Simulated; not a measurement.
## 1T-SrI2 monolayer: gap against applied field, fitted and tested on a withheld row

System: 1T-SrI2 monolayer, 2 I and 1 Sr in the cell. Cell as run: a = 4.719, b = 4.719, c = 21.657 Å, angles 90.0, 90.0, 120.0°, 3 atoms. From the study “1T-SrI2 monolayer in a perpendicular field”.

Method: plane-wave DFT, PBE-D3(BJ), built-in PAW; response to a field along the normal, atoms held. The program's warnings: xc potential rough in thin density. Semilocal functionals give gaps that are too small, and excitons are not included. The field series itself is without spin-orbit coupling.

The smaller of the gaps on the path and on the k-mesh, counted as 0 under 0.03 eV; in a wide-gap layer a fall can come from a state in the tilted vacuum.

Results; the value marked ? is withheld:

```
applied field (V/Å)  gap (eV)
               -0.3    4.1863
               -0.1    4.2055
                  0         ?
                0.1    4.2055
                0.5    4.1503
```

Choose a law, fit it, and give the withheld gap (applied field = 0 V/Å).

**Law.** A field shifts band edges to first order where they sit on different layers and to second order through mixing, so the gap is fitted as a parabola in the field. In symbols, E_g = c0 + c1 F + c2 F², with gap in eV.

**Fit.** Least squares on 4 rows gives c0 = 4.20781, c1 = 0.0015273 and c2 = -0.233182.

```
applied field (V/Å)  computed      fit  computed − fit
               -0.3    4.1863  4.18637        -0.00007
               -0.1    4.2055  4.20533         0.00017
                0.1    4.2055  4.20563        -0.00013
                0.5    4.1503  4.15028         0.00002
```

The linear term is 0.00153 eV per V/Å and the quadratic one -0.233 eV per (V/Å)².

**Prediction.** At applied field = 0 V/Å the law predicts 4.20781 eV. The computed value is 4.2079 eV, 0.00009 above the prediction (under 0.1 % of it). The row lies between fitted rows, so this is an interpolation.

Wall times in the study that this comes from, which may hold more runs than are used here (PBE-D3(BJ), SrI2, 3 atoms, k-mesh 12×12×1, cutoff 420 eV), all on 4 threads of Intel Xeon Platinum 8375C at 2.90GHz (Ice Lake), shared host:

| run | runs | wall time |
| --- | --- | --- |
| SCF, bands and DOS | 2 | 13 to 15 s each |
| SCF and bands | 3 | 9.2 to 11 s each |

[Logs are printed without paths, hosts, clocks, repeated set-up lines and the standing remarks that a program may print on its own settings, such as how far it seeks lower states.]

[Hosts, paths, dates, database ids (printed as entryN), source tags and the programs' standing remarks are cut or masked in the printed files.]

[Maps of the electrostatic potential energy from the program leave out the sawtooth potential of an applied field or a dipole correction, so their vacuum need not be flat; planar profiles and work functions include it.]
